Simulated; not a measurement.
# How settings change the result for generalised stacking fault on (112) of a Nb-Li solid solution (54 atoms), part 2 of 2

Aim: see how far forces, energy and pressure of generalised stacking fault on (112) of a Nb-Li solid solution (54 atoms) move when the settings change, and what each change costs. A setting counts as converged where the r.m.s. difference of forces stays under 1 % of the r.m.s. force.

Kohn-Sham DFT, PBE, PAW (set soft_2), plane waves.

The cell: 30 Nb and 24 Li. The cell is under 6 Å thick along one periodic direction. The host structure and its lattice constant were typed by rule, without a check against the phase diagram.

So far. Step 4 (Dispersion D3(BJ)): Forces differ from the reference by 9.7 meV/Å r.m.s., 1.9 % of their size; the pressure by -3.4 GPa. Step 5 (Cutoff 500 eV): Forces differ from the reference by 0.035 meV/Å r.m.s., 0.0069 % of their size, well within a tolerance of 1 %; the energy by -0.33 meV/atom.

### Step 6. Support functions high

With localised support functions most steps grow linearly with size, though the diagonalisation grows faster unless the density matrix is cut; this run measures error and cost at this size. The level high gives here a grid of 48×24×120 points and a radius of 4.83 Å.

This step: Kohn-Sham DFT, PBE, PAW (set soft_2), localised support functions (high).

File input.yaml:

```yaml
crystal:
  lattice:
    - [8.82021, 0.0, 0.0]
    - [0.0, 4.80111, 0.0]
    - [1.715, 0.0, 25.14732]
  atoms:
    [... the 54 atom lines of step 2 ...]
kpoints:
  mp_grid: { grid: [2, 4, 1] }
hamiltonian:
  xc: pbe
scf:
  occupations: { method: cold, width: 0.15 }
  eigensolver: { kind: { support_functions: { accuracy: high } } }
  mixing: { beta: 0.2 }
  max_iter: 150
output:
  forces: true
  stress: true
```

Command:

```bash
dft run input.yaml --threads 8 --pin off --max-ram 15872MiB --backend cpu --events-out ev --progress --plain --runs-dir out
```

Numbers of over 12 decimals in the logs are rounded to 6 here.

Log:

```text
Warning: scf.eigensolver.kind.support_functions: disabling space-group detection — the functions' gradient is summed over unrotated k-points, so no spatial operation reduces the k-mesh or symmetrises the density; time reversal is kept, so that k and −k are solved as one point where they differ and the mesh holds both, and exact exchange and, on two spinor components, a DFT+U term hold to it where the run has them: [...]
settings of this run that can trade accuracy for cost: scf.eigensolver.kind.support_functions [...]
[...]
Crystal: 54 atoms, lattice volume = 1064.908 Å³
Basis set: ecut = 420 eV, 20757 PW (Γ), exchange–correlation on 128×72×360 points (8 copies of the dense FFT grid, shifted against one another)
Bands: 278, of which v1, the nominal top of the filled ones, is band 231 counted from 1 (230 counted from 0)
Symmetry: 1 space group operations
k-points: 6 of 8 (time reversal used)
[...]
Eigensolver: Support functions (high, 48×24×120 points, laid for a spacing of at most 0.212739 Å, radius 4.831779 Å, 1 species' potentials softened for the grid, 2 wholly corrected for its errors in the mean over positions, 2 with the egg-box correction, energy correction by stochastic trace)
[...]
SCF iter   1: F=—  HF=-141477.171414 eV  |F-HF|=—  |Δ(HF+E_count)|=         —  Δρ=7.60e-2  dr2=1.77e2  ethr=1.00e-1
[...]
SCF iter  24: F=—  HF=-141451.925300 eV  |F-HF|=—  |Δ(HF+E_count)|=   4.09e-5  S|Δr|=    0.00e0  Δρ=7.56e-7  dr2=4.97e-9  ethr=1.94e-12  κ⁻¹=5.2e-5(r=7)
SCF iter  25: F=-141451.925337 eV  HF=-141451.925337 eV  |F-HF|=7.28e-10  |Δ(HF+E_count)|=   3.70e-5  S|Δr|=    0.00e0  Δρ=5.40e-7  dr2=2.48e-9  ethr=1.08e-12
SCF 1 converged in 25 iterations: F = -141451.926533 eV  dr2 = 2.48e-9
[...]
SCF converged after 25 iterations
[...]
Free energy (F): -141451.926533 eV
[...]
Internal energy: -141451.898096 eV  (E = F + TS)
E sigma→0 (E₀):  -141451.917054 eV
Entropy (-TS):   -0.028437 eV (-0.527 meV/atom)
Fermi energy:    9.197391 eV
[...]
Σ components = -141451.926533   (vs F -141451.926533, Δ=0.00e0)
--- Forces (eV/Å), atoms counted from 1 ---
  atom   1  Nb     0.03169136     0.02278356    -0.03951003
  atom   2  Nb     1.42645209    -0.01223741     0.45110780
  atom   3  Li    -0.01296811    -0.06541888    -0.08340664
  atom   4  Nb    -1.86680924     0.08415122    -0.15393352
[...]
atom  54  Li     0.06236354     0.00094702     0.12015003
  max |Σ_I F_I| component: 1.74e-4 eV/Å
--- Stress (GPa, compression-positive) ---
      -11.478461       0.027448       0.261681
        0.027448      -9.578841       0.045770
        0.261682       0.045770     -10.258460
  P = ⅓ Tr σ = -10.4386 GPa (-104.386 kbar)
--- Band table (eV; the first three rows and the last of 6) ---
[...]
guard bands above this table: 35 of the run's 278 bands (output.publish_guard_bands: true publishes all)
[...]
```

Wall time 3.3 min (8 threads of AMD EPYC 7B13 (Zen 3), shared host); peak memory 3.7 GiB.

The program notes that the band table was not solved further than the SCF left it and it switched symmetry off.

Keys that differ from the reference: support_functions.accuracy = "high", scf.max_iter = 150 and scf.mixing.beta = 0.2.

Forces differ from the reference by 0.10 meV/Å r.m.s., 0.020 % of their size, well within a tolerance of 1 %; the energy by -0.41 meV/atom. It took 3.3 min and 25 cycles; the reference's time can't be set against it, since the two runs asked for unlike analyses.

### Step 7. The ladder side by side

Each row is set against the plane-wave reference (Kohn-Sham DFT, PBE, PAW (set soft_2), plane waves; r.m.s. force component 0.508 eV/Å). Energies are set beside the reference only for runs with its functional, potentials and electron count. The program adds a Pulay correction for the finite basis to its stress, so pressure follows the cutoff otherwise than in a code without one. Times are for 8 threads of AMD EPYC 7B13 (Zen 3), shared host. The reference's time includes the DOS and grids, which some other runs skip.

```
                   run  Δ force, r.m.s. (meV/Å)  share of r.m.s. force (%)  Δ energy (meV/atom)  Δ pressure (GPa)  cycles     time  host memory (GiB)
             reference                        -                          -                    -                 -       9     38 s                5.8
        functional LDA                     96.7                       19.1                    -             -4.53       9     35 s                5.7
     dispersion D3(BJ)                     9.65                       1.90                    -             -3.39       9     35 s                5.8
         cutoff 500 eV                    0.035                     0.0069               -0.330           -0.0017       9     45 s                7.2
support functions high                    0.101                     0.0198               -0.411           -0.0021      25  3.3 min                3.7
```

### Step 8. The reference in detail

With the settings judged, the reference run is read for its physics.

Length of the force by element:

| element | coordination | atoms | mean length of the force (eV/Å) | spread | least | most |
| --- | --- | --- | --- | --- | --- | --- |
| Li | all | 24 | 0.203 | 0.101 | 0.0696 | 0.456 |
| Nb | all | 30 | 0.897 | 0.739 | 0.0555 | 2.51 |

Density of states as counts of states in windows of 0.5 eV (from the Fermi level), total and the larger projections:

| from (eV) | to (eV) | total | Nb d | Nb s | Li s |
| --- | --- | --- | --- | --- | --- |
| -10 | -5.5 | 0.0 | 0.0 | 0.0 | 0.0 |
| -5.5 | -5 | 0.2 | 0.0 | 0.2 | 0.0 |
| -5 | -4.5 | 1.0 | 0.0 | 0.8 | 0.2 |
| -4.5 | -4 | 2.3 | 0.1 | 1.7 | 0.4 |
| -4 | -3.5 | 3.5 | 0.2 | 2.4 | 0.9 |
| -3.5 | -3 | 5.6 | 1.0 | 3.3 | 1.2 |
| -3 | -2.5 | 12.6 | 5.7 | 4.9 | 1.7 |
| -2.5 | -2 | 20.6 | 14.4 | 3.6 | 2.3 |
| -2 | -1.5 | 24.4 | 18.8 | 2.6 | 2.5 |
| -1.5 | -1 | 31.1 | 26.5 | 1.8 | 2.0 |
| -1 | -0.5 | 36.2 | 31.5 | 1.6 | 1.9 |
| -0.5 | 0 | 33.9 | 28.6 | 1.7 | 1.9 |
| 0 | 0.5 | 28.9 | 23.3 | 1.7 | 1.8 |
| 0.5 | 1 | 24.6 | 19.3 | 1.4 | 1.2 |

The stored curve holds about 172 of the 462 electrons; the rest, give or take the few that broadening carries across the Fermi level, lie in deeper levels below its range.

The levels nearest the highest filled one (over half full), pooled over k-points and spins:

```csv
level less the highest filled one (eV),occupation
-0.0253,1.27
-0.018,1.20
-0.0163,1.18
-0.0146,1.17
-0.0013,1.03
0,1.02
0.0026,0.995
0.0054,0.967
0.0061,0.962
0.0125,0.899
0.014,0.885
0.0173,0.854
```

Electrostatic potential energy in the ca plane at fractional y = 0.000, with atoms of Nb and Li within 0.2 Å of it. With pseudopotentials it is smooth inside the atoms' cores, unlike the true potential.

Values in eV, 13 rows by 16 columns, each cell a mean:
```
  9   6   7   7 -41 -25   8   1  10   8  -1   7 -41 -55   6  10
  8 -22 -25   9   3   5   8 -19   5   8   2  10 -19 -34   7   0
  9 -44 -54   6   0   6  11   1   8 -13 -46   3   7   5  11 -12
 11 -11 -19   4 -45 -23  11   9  11 -19 -66  -3   1  -1  11   6
 11   8   7   6 -54 -33   5 -12   5   3 -16   5 -34 -46   7   9
  9  -8  -9   9  -7  -2  -5 -63 -14   9   6   9 -31 -48   4 -17
  9 -42 -51   7   6   8   0 -53 -12  -3 -26   6   3  -3   5 -55
 10 -25 -36   4 -28 -10   9  -1   6 -20 -68  -4   6   5   9 -31
 11   6   4   3 -61 -34  10   9  11  -4 -36   1 -23 -33   9   6
 10  10  10   9 -24 -12   8  -8   8   9   5   9 -37 -56   5  -2
 10  -1  -3  11   6   8   9 -16   4   3  -8   9  -5 -16   4 -48
 11  -3  -8   8 -12  -1  11   7   9 -18 -62  -1   9   8   7 -48
 11   9   8   4 -57 -33  10  11  11 -12 -54  -2 -10 -14   9  -3
```
Columns run along c (16.0 Å, from fractional 0.37 to 1.00 of the cell; values clipped at the 3rd and 97th percentile), rows up along a (8.8 Å). Atoms in or near the plane, at fractional coordinates: Nb at (0.99, 0.48), Nb at (0.99, 0.14), Li at (0.99, 0.81), Nb at (0.44, 0.80), Nb at (0.44, 0.47), Li at (0.44, 0.14), Nb at (0.55, 0.67), Nb at (0.55, 0.34), Nb at (0.55, 0.00), Nb at (0.66, 0.54), Li at (0.66, 0.21), Li at (0.66, 0.87), Nb at (0.77, 0.74), Nb at (0.77, 0.41) and more.

Valence density in the ca plane at fractional y = 0.000, with atoms of Nb and Li within 0.2 Å of it. It is the smooth field of the valence electrons, not physical close to the nuclei.

Values in e/Å³, 13 rows by 16 columns, each cell a mean:
```
0.1 0.2 0.2 0.3 2.9 1.8 0.1 0.4 0.1 0.2 0.6 0.3 2.9 3.8 0.3 0.1
0.1 1.7 1.9 0.2 0.4 0.3 0.1 4.0 0.3 0.2 0.4 0.2 1.6 2.4 0.2 0.6
0.2 3.0 3.6 0.3 0.5 0.3 0.1 0.4 0.1 1.1 3.2 0.4 0.3 0.3 0.1 2.8
0.1 1.1 1.6 0.4 3.2 1.8 0.2 0.1 0.1 1.6 4.5 0.7 0.5 0.6 0.1 0.2
0.1 0.2 0.3 0.3 3.6 2.5 0.3 1.0 0.3 0.4 1.3 0.3 2.5 3.2 0.2 0.2
0.1 0.9 1.0 0.2 0.9 0.6 0.8 4.4 1.3 0.2 0.3 0.2 2.2 3.4 0.3 1.3
0.1 3.0 3.5 0.3 0.3 0.2 0.5 3.6 1.2 0.7 1.9 0.3 0.4 0.7 0.3 3.7
0.1 1.8 2.6 0.4 2.1 1.0 0.2 0.4 0.3 1.7 4.7 0.7 0.3 0.3 0.2 2.2
0.1 0.2 0.3 0.4 4.1 2.5 0.2 0.1 0.1 0.7 2.6 0.5 1.8 2.4 0.2 0.4
0.1 0.1 0.1 0.2 1.9 1.1 0.1 1.5 0.1 0.2 0.3 0.2 2.7 3.9 0.4 0.6
0.1 0.8 1.2 0.1 0.3 0.2 0.1 3.3 0.3 0.4 0.9 0.2 0.8 1.3 0.4 3.3
0.0 1.1 2.0 0.2 1.1 0.6 0.1 0.1 0.1 1.5 4.3 0.6 0.2 0.3 0.3 3.3
0.1 0.1 0.1 0.3 3.8 2.4 0.1 0.1 0.1 1.1 3.8 0.6 1.0 1.2 0.2 0.7
```
Columns run along c (16.0 Å, from fractional 0.37 to 1.00 of the cell), rows up along a (8.8 Å). Atoms in or near the plane, at fractional coordinates: Nb at (0.99, 0.48), Nb at (0.99, 0.14), Li at (0.99, 0.81), Nb at (0.44, 0.80), Nb at (0.44, 0.47), Li at (0.44, 0.14), Nb at (0.55, 0.67), Nb at (0.55, 0.34), Nb at (0.55, 0.00), Nb at (0.66, 0.54), Li at (0.66, 0.21), Li at (0.66, 0.87), Nb at (0.77, 0.74), Nb at (0.77, 0.41) and more.

Within 0.4 eV of the Fermi level the largest share is Nb d (88 % of the projected weight).

### Step 9. Local order

Bonds and neighbours are counted at the geometry of the runs.

Density 4.61 g/cm³, 19.72 Å³ an atom.

g(r), total and by pair (bins of 0.1 Å):

| r (Å) | total | Nb-Nb | Nb-Li | Li-Li |
| --- | --- | --- | --- | --- |
| 2.75 | 0.00 | 0.00 | 0.00 | 0.00 |
| 2.85 | 0.49 | 0.68 | 0.57 | 0.00 |
| 2.95 | 13.70 | 13.10 | 14.20 | 13.30 |
| 3.05 | 0.37 | 0.41 | 0.25 | 0.63 |
| 3.15 | 0.00 | 0.00 | 0.00 | 0.00 |
| 3.25 | 0.00 | 0.00 | 0.00 | 0.00 |
| 3.35 | 4.95 | 5.29 | 4.13 | 6.46 |
| 3.45 | 2.63 | 2.89 | 2.61 | 2.26 |
| 3.55 | 0.00 | 0.00 | 0.00 | 0.00 |
| 3.65 | 0.13 | 0.14 | 0.09 | 0.22 |
| 3.75 | 0.13 | 0.14 | 0.08 | 0.21 |
| 3.85 | 0.00 | 0.00 | 0.00 | 0.00 |
| 3.95 | 0.22 | 0.48 | 0.00 | 0.38 |
| 4.05 | 0.00 | 0.00 | 0.00 | 0.00 |
| 4.15 | 0.00 | 0.00 | 0.00 | 0.00 |
| 4.25 | 0.19 | 0.21 | 0.26 | 0.00 |
| 4.35 | 0.00 | 0.00 | 0.00 | 0.00 |
| 4.45 | 0.00 | 0.00 | 0.00 | 0.00 |
| 4.55 | 0.00 | 0.00 | 0.00 | 0.00 |
| 4.65 | 0.03 | 0.00 | 0.05 | 0.00 |
| 4.75 | 2.91 | 3.06 | 2.84 | 2.84 |
| 4.85 | 4.62 | 5.99 | 2.73 | 7.20 |
| 4.95 | 0.00 | 0.00 | 0.00 | 0.00 |
| 5.05 | 0.00 | 0.00 | 0.00 | 0.00 |
| 5.15 | 0.40 | 0.29 | 0.54 | 0.22 |
| 5.25 | 0.38 | 0.41 | 0.34 | 0.42 |
| 5.35 | 0.00 | 0.00 | 0.00 | 0.00 |
| 5.45 | 0.00 | 0.00 | 0.00 | 0.00 |
| 5.55 | 0.19 | 0.30 | 0.15 | 0.09 |
| 5.65 | 10.60 | 10.00 | 11.00 | 10.30 |
| 5.75 | 0.25 | 0.34 | 0.21 | 0.18 |
| 5.85 | 3.03 | 3.17 | 2.90 | 3.15 |
| 5.95 | 0.30 | 0.16 | 0.43 | 0.17 |
| 6.05 | 0.19 | 0.20 | 0.13 | 0.32 |
| 6.15 | 0.00 | 0.00 | 0.00 | 0.00 |
| 6.25 | 0.00 | 0.00 | 0.00 | 0.00 |
| 6.35 | 0.26 | 0.33 | 0.23 | 0.22 |
| 6.45 | 0.19 | 0.27 | 0.11 | 0.28 |
| 6.55 | 0.22 | 0.22 | 0.22 | 0.21 |
| 6.65 | 0.00 | 0.00 | 0.00 | 0.00 |
| 6.75 | 1.65 | 1.48 | 1.88 | 1.35 |
| 6.85 | 0.55 | 0.69 | 0.38 | 0.76 |
| 6.95 | 0.00 | 0.00 | 0.00 | 0.00 |
| 7.05 | 0.00 | 0.00 | 0.00 | 0.00 |

A closer look about Nb23, which bears the longest force: 15 atoms, nearest first, numbered in the order of the input, with positions taken from that point.

| atom | x | y | z | distance (Å) | Fx | Fy | Fz (eV/Å) |
| --- | --- | --- | --- | --- | --- | --- | --- |
| Nb23 | 0.00 | 0.00 | 0.00 | 0.00 | 1.71 | 0.08 | 1.84 |
| Li20 | -0.99 | -2.36 | -1.40 | 2.92 | 0.03 | -0.07 | 0.14 |
| Nb26 | 0.97 | -2.38 | 1.39 | 2.92 | 0.19 | 0.00 | 0.24 |
| Nb22 | 2.94 | 0.02 | -0.02 | 2.94 | -1.37 | -0.02 | 1.52 |
| Nb29 | -0.99 | 0.01 | 2.77 | 2.94 | 0.73 | 0.02 | -0.37 |
| Li17 | 0.97 | 0.01 | -2.78 | 2.95 | 0.21 | 0.02 | 0.01 |
| Nb26 | 0.97 | 2.42 | 1.39 | 2.95 | 0.19 | 0.00 | 0.24 |
| Li24 | -2.96 | 0.01 | -0.01 | 2.96 | -0.03 | 0.01 | 0.24 |
| Li20 | -0.99 | 2.44 | -1.40 | 2.98 | 0.03 | -0.07 | 0.14 |
| Li19 | 1.95 | -2.39 | -1.39 | 3.38 | -0.20 | 0.00 | 0.05 |
| Li27 | -1.98 | -2.37 | 1.39 | 3.39 | 0.32 | -0.05 | -0.12 |
| Nb28 | 1.94 | 0.02 | 2.78 | 3.39 | -0.26 | -0.02 | -0.93 |
| Li19 | 1.95 | 2.42 | -1.39 | 3.40 | -0.20 | 0.00 | 0.05 |
| Li27 | -1.98 | 2.43 | 1.39 | 3.43 | 0.32 | -0.05 | -0.12 |
| Li18 | -1.98 | 0.02 | -2.80 | 3.43 | 0.20 | 0.00 | -0.09 |

### Step 10. Results

```yaml
free_energy_per_atom: -2619.4797 eV/atom
density: 4.606 g/cm³
pressure: -10.44 GPa
r_m_s_force_component: 0.5075 eV/Å
wall_time_of_the_5_dft_runs: 5.9 min
```

Tightening the reference moves its forces by 0.0069 % with a cutoff of 500 eV, within the tolerance. No finished run tests a denser k-mesh on its own, so convergence there is open, and in a cell without a clear gap sampling can be the largest error. Of the other numerical variants, support functions high (0.020 %) stays within 1 % of the reference. Among the changes of functional, dispersion, potentials or spin set against this reference, functional LDA moves the forces most, by 97 meV/Å r.m.s. (19 %). At 54 atoms the run with support functions high takes roughly 5.2 times the time of plane waves (whose run also made extra analyses, so the like-for-like ratio is larger), in 25 SCF cycles against 9. Differences between support functions and plane waves include what basis error the plane-wave run still has.

58 levels are partly filled, by over 2 % (on the run's k-points), as in a metal.

What to keep in mind: The geometry was built by rule, was displaced at random and isn't relaxed at this level: its force components are 0.51 eV/Å r.m.s. The pressure of -10 GPa means that a free cell would contract at this level.

[Logs are printed without paths, hosts, clocks, repeated set-up lines and the standing remarks that a program may print on its own settings, such as how far it seeks lower states.]

[Hosts, paths, dates, database ids (printed as entryN), source tags and the programs' standing remarks are cut or masked in the printed files.]
